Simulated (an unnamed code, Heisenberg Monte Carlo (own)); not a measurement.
**1 ML Co on Ag(001), 2 substrate layers, relaxed: checking a spin model with pencil and paper**

Given the computed couplings of 1 ML Co on Ag(001), 2 substrate layers, relaxed, work out by hand what they imply, and check the program's own numbers.

Method: PBE; plane-wave spin-polarised DFT, collinear, PAW, exchange couplings from one run's states; PAW set soft_1, in the unnamed code.

In doubt: warnings of the run leave room for a lower electronic state (unnamed code), so energies may not be the lowest and differences between runs may mislead; couplings from runs with rigid moments are approximate, which bears on exchange couplings and what follows from them.

**1. The starting structure**

The cell holds 3 atoms: 2 Ag and 1 Co. Its edges and angles: a = 2.889 Å, b = 2.889 Å, c = 17.800 Å, α = 90.0°, β = 90.0°, γ = 90.0°. Relaxed from a cell built as: pseudomorphic film on a typed substrate lattice, hard-sphere layer spacings, unrelaxed, 14 A of vacuum. Vacuum lies along c.

As a file:

```cif
data_structure
_symmetry_space_group_name_H-M 'P 1'
_symmetry_Int_Tables_number 1
_cell_length_a 2.8889
_cell_length_b 2.8889
_cell_length_c 17.7998
_cell_angle_alpha 90.000
_cell_angle_beta 90.000
_cell_angle_gamma 90.000
_cell_volume 148.55
loop_
_atom_site_label
_atom_site_type_symbol
_atom_site_fract_x
_atom_site_fract_y
_atom_site_fract_z
_atom_site_occupancy
Ag1 Ag 0.00000 0.00000 0.39077 1
Ag2 Ag 0.50000 0.50000 0.50878 1
Co3 Co 0.00000 0.00000 0.60848 1
```

**2. What the run gave**

input.yaml

```yaml
crystal:
  lattice:
    - [2.888885, 0.0, 0.0]
    - [0.0, 2.888885, 0.0]
    - [0.0, 0.0, 17.799791]
  atoms:
    - { symbol: Ag, position: [0.0, 0.0, 0.3907691] }
    - { symbol: Ag, position: [0.5, 0.5, 0.50877553] }
    - { symbol: Co, position: [0.0, 0.0, 0.60848137], spin: 2.0 }
magnetization:
  spin_polarized: true
kpoints:
  mp_grid: { grid: [12, 12, 1] }
  band_path:
    path: [[0.0, 0.0, 0.0], [0.0, 0.5, 0.0], [0.5, 0.5, 0.0], [0.0, 0.0, 0.0]]
    npoints: 11
hamiltonian:
  xc: pbe
  pseudopotentials: { kind: paw, paw: { folder: soft_1 } }
scf:
  occupations: { method: fermi_dirac, width: 0.05 }
  lower_state_search: "off"
output:
  write_bands: true
  eigenstates:
    nscf_kmesh: { grid: [20, 20, 1] }
    top_band: c56
    exchange_couplings: { magnetic: [{ species: Co }] }
checkpoint:
  read: ground.run
```

Command:

```console
dft run input.yaml --threads 4 --pin off --max-ram 8192MiB --backend cpu --events-out ev --progress --plain --runs-dir out
```

Numbers of over 12 decimals in the logs are rounded to 6 here.

Log:

```text
checkpoint.read: the saved state is not known to keep all of this run's symmetry; the run is made under 1 of its 8 symmetry operations, on 74 k-points of its mesh in the place of 28
Engine: dft, aarch64-unknown-linux-gnu
Pseudopotentials: kind: paw
Pseudopotential: Ag, paw, valence charge 19, recommended cutoff 420 eV (normal), soft_1/Ag.paw
[...]
k-point 0 ↑: bands = [... 24 lower, -0.1599, -0.0394, 0.6116, 0.8944, 0.9569, 1.8493, 3.9882, 6.4030, ... 3 higher]
  k-point 1 ↑: bands = [... 24 lower, -0.1238, -0.0195, 0.5903, 0.8311, 0.9428, 2.0354, 4.2184, 6.5253, ... 3 higher]
  k-point 2 ↑: bands = [... 24 lower, -0.0623, 0.0780, 0.5328, 0.6748, 0.9600, 2.5144, 4.8259, 6.8918, ... 3 higher]
  k-point 73 ↓: bands = [... 24 lower, 1.8163, 3.0250, 3.0590, 5.0709, 5.0951, 7.9429, 7.9479, 9.3645, ... 3 higher]
[key lines of the parts left out:]
SCF converged after 3 iterations
Magnetization: 1.9115 μB (28.4558 up, 26.5442 down)
Free energy (F): -20304.908771 eV
Fermi energy:    2.411988 eV
```

The job ended after 10 min (4 threads of Arm Neoverse V2, shared host; peak memory 2.8 GiB; 40 min of CPU time).

This run about the ferromagnetic state, at constrained moments, gave the couplings below. The convention is E = −Σ J_ij e_i·e_j over ordered pairs of unit vectors, so every pair counts twice and J > 0 favours parallel moments. The Co atoms that carry the moments see the same couplings, so one of them stands for all; s is +1 for neighbours whose moment is parallel in this state and −1 for opposed ones.

```tsv
distance (Å)	neighbours z	s	J (meV)
2.89	4	+1	16.9
4.09	4	+1	1.23
5.78	4	+1	-0.643
6.46	4	+1	0.552
6.46	4	+1	0.654
```

Shells beyond 6.46 Å are left out: from this cut on the running sum stays, over the next shells, within 2.5 % of the sum out to 8.2 Å, so closeness to the program's value is partly built in; the exercise shows the formula.

**3. Mean-field temperature**

Replace the neighbours of one spin by their thermal mean, ⟨e_j⟩ = s_j m ẑ. Since each pair enters the energy twice, the spin feels E = −h e_z with h = 2 J₀ m and J₀ = Σ z s J. A classical unit vector in this field has m = L(h/k_BT), and the Langevin function starts as L(x) ≈ x/3. A solution with m ≠ 0 first appears where 2 J₀/(3 k_BT) = 1.

| distance (Å) | z × s × J | term (meV) | running J₀ (meV) | 2 J₀/3k_B (K) |
| --- | --- | --- | --- | --- |
| 2.89 | 4 × (+1) × (16.9) | 67.6 | 67.6 | 523 |
| 4.09 | 4 × (+1) × (1.23) | 4.92 | 72.5 | 561 |
| 5.78 | 4 × (+1) × (-0.643) | -2.57 | 69.9 | 541 |
| 6.46 | 4 × (+1) × (0.552) | 2.21 | 72.2 | 558 |
| 6.46 | 4 × (+1) × (0.654) | 2.62 | 74.8 | 578 |

With k_B = 0.08617 meV/K: T = 2 × 74.77 / (3 × 0.08617) = 578 K. The program, summing all shells, gives 562 K.

**4. A magnon energy**

A small precession e_i ∝ exp(iq·R_i) about the ferromagnet obeys ħω(q) = (2g/μ)[J(0) − J(q)], without damping, with g = 2, μ = 1.943 the moment in Bohr magnetons that a rotation carries, and J(q) = Σ J cos(q·R). At the point M, q = (0.500, 0.500, 0.000) in fractions of the reciprocal vectors:

| distance (Å) | z | Σ cos(q·R) | (z − Σ cos) × J (meV) |
| --- | --- | --- | --- |
| 2.89 | 4 | -4.00 | 135 |
| 4.09 | 4 | 4.00 | 0 |
| 5.78 | 4 | 4.00 | 0 |
| 6.46 | 4 | -4.00 | 4.42 |
| 6.46 | 4 | -4.00 | 5.23 |

The sum is 145 meV, so ħω = 4 × 144.8 / 1.943 = 298 meV. The program's branch has 296 meV there.

**5. A check against total energies**

The energy of a collinear order is −Σ z s J a spin, with the signs s of that order. Summed by program over every pair out to 8.2 Å, against the free energies of self-consistent runs at a smearing of 0.05 eV (meV a magnetic atom, above «ferro +»; q in fractions of the reciprocal vectors of the smallest cell):

| typed order | from the couplings | self-consistent | largest moment (μB) |
| --- | --- | --- | --- |
| antiferro q=(1/2,1/2,0) +− | 145 | 139 | 1.93 |

**6. What came out**

* J₀ from the table: 74.8 meV
* mean-field temperature by hand: 578 K
* mean-field temperature of the program: 562 K
* magnon at M, by hand and by the program: 298 and 296 meV

In words: The table gives J₀ = 74.8 meV and a mean-field temperature of 578 K, 2.9 % from the program's value. Summed by distance, the neighbours at 2.89 Å support the order most, with 67.6 meV. The couplings miss the energies of the other orders by up to 4 %; leaving out the last 1 Å of pairs moves the sums by under 0.01 meV.

Caveats: Isotropic couplings in fewer than three dimensions give no order above 0 K, so the mean-field number is a scale of the couplings and no transition. Couplings at another state differ pair by pair by 18 % of their summed size (both at rigid moments); this tests the other formula, not the couplings tabled. In sibling runs with other settings (the kind of rotation and strain; 7 of 7 at rigid moments) the mean-field temperature, where this order stays the lowest by its couplings, runs from 594 to 995 K. This exercise is set only for crystals whose listed pairs give the program's mean-field value within 4 %, so that agreement is no test of the method. Temperatures are for classical spins of fixed length. The program's own search for lower states was off in the run that this rests on.

[Logs and program files are shortened in this print: banners, set-up blocks, solver, clock and traceback lines can be left out without a mark of their own.]

[Logs are printed without paths, hosts, clocks, repeated set-up lines and the standing remarks that a program may print on its own settings, such as how far it seeks lower states.]

[Hosts, paths, dates, database ids (printed as entryN), source tags and the programs' standing remarks are cut or masked in the printed files.]

[Where a cell is said to come from a database of computed structures, the database is the Materials Project.]
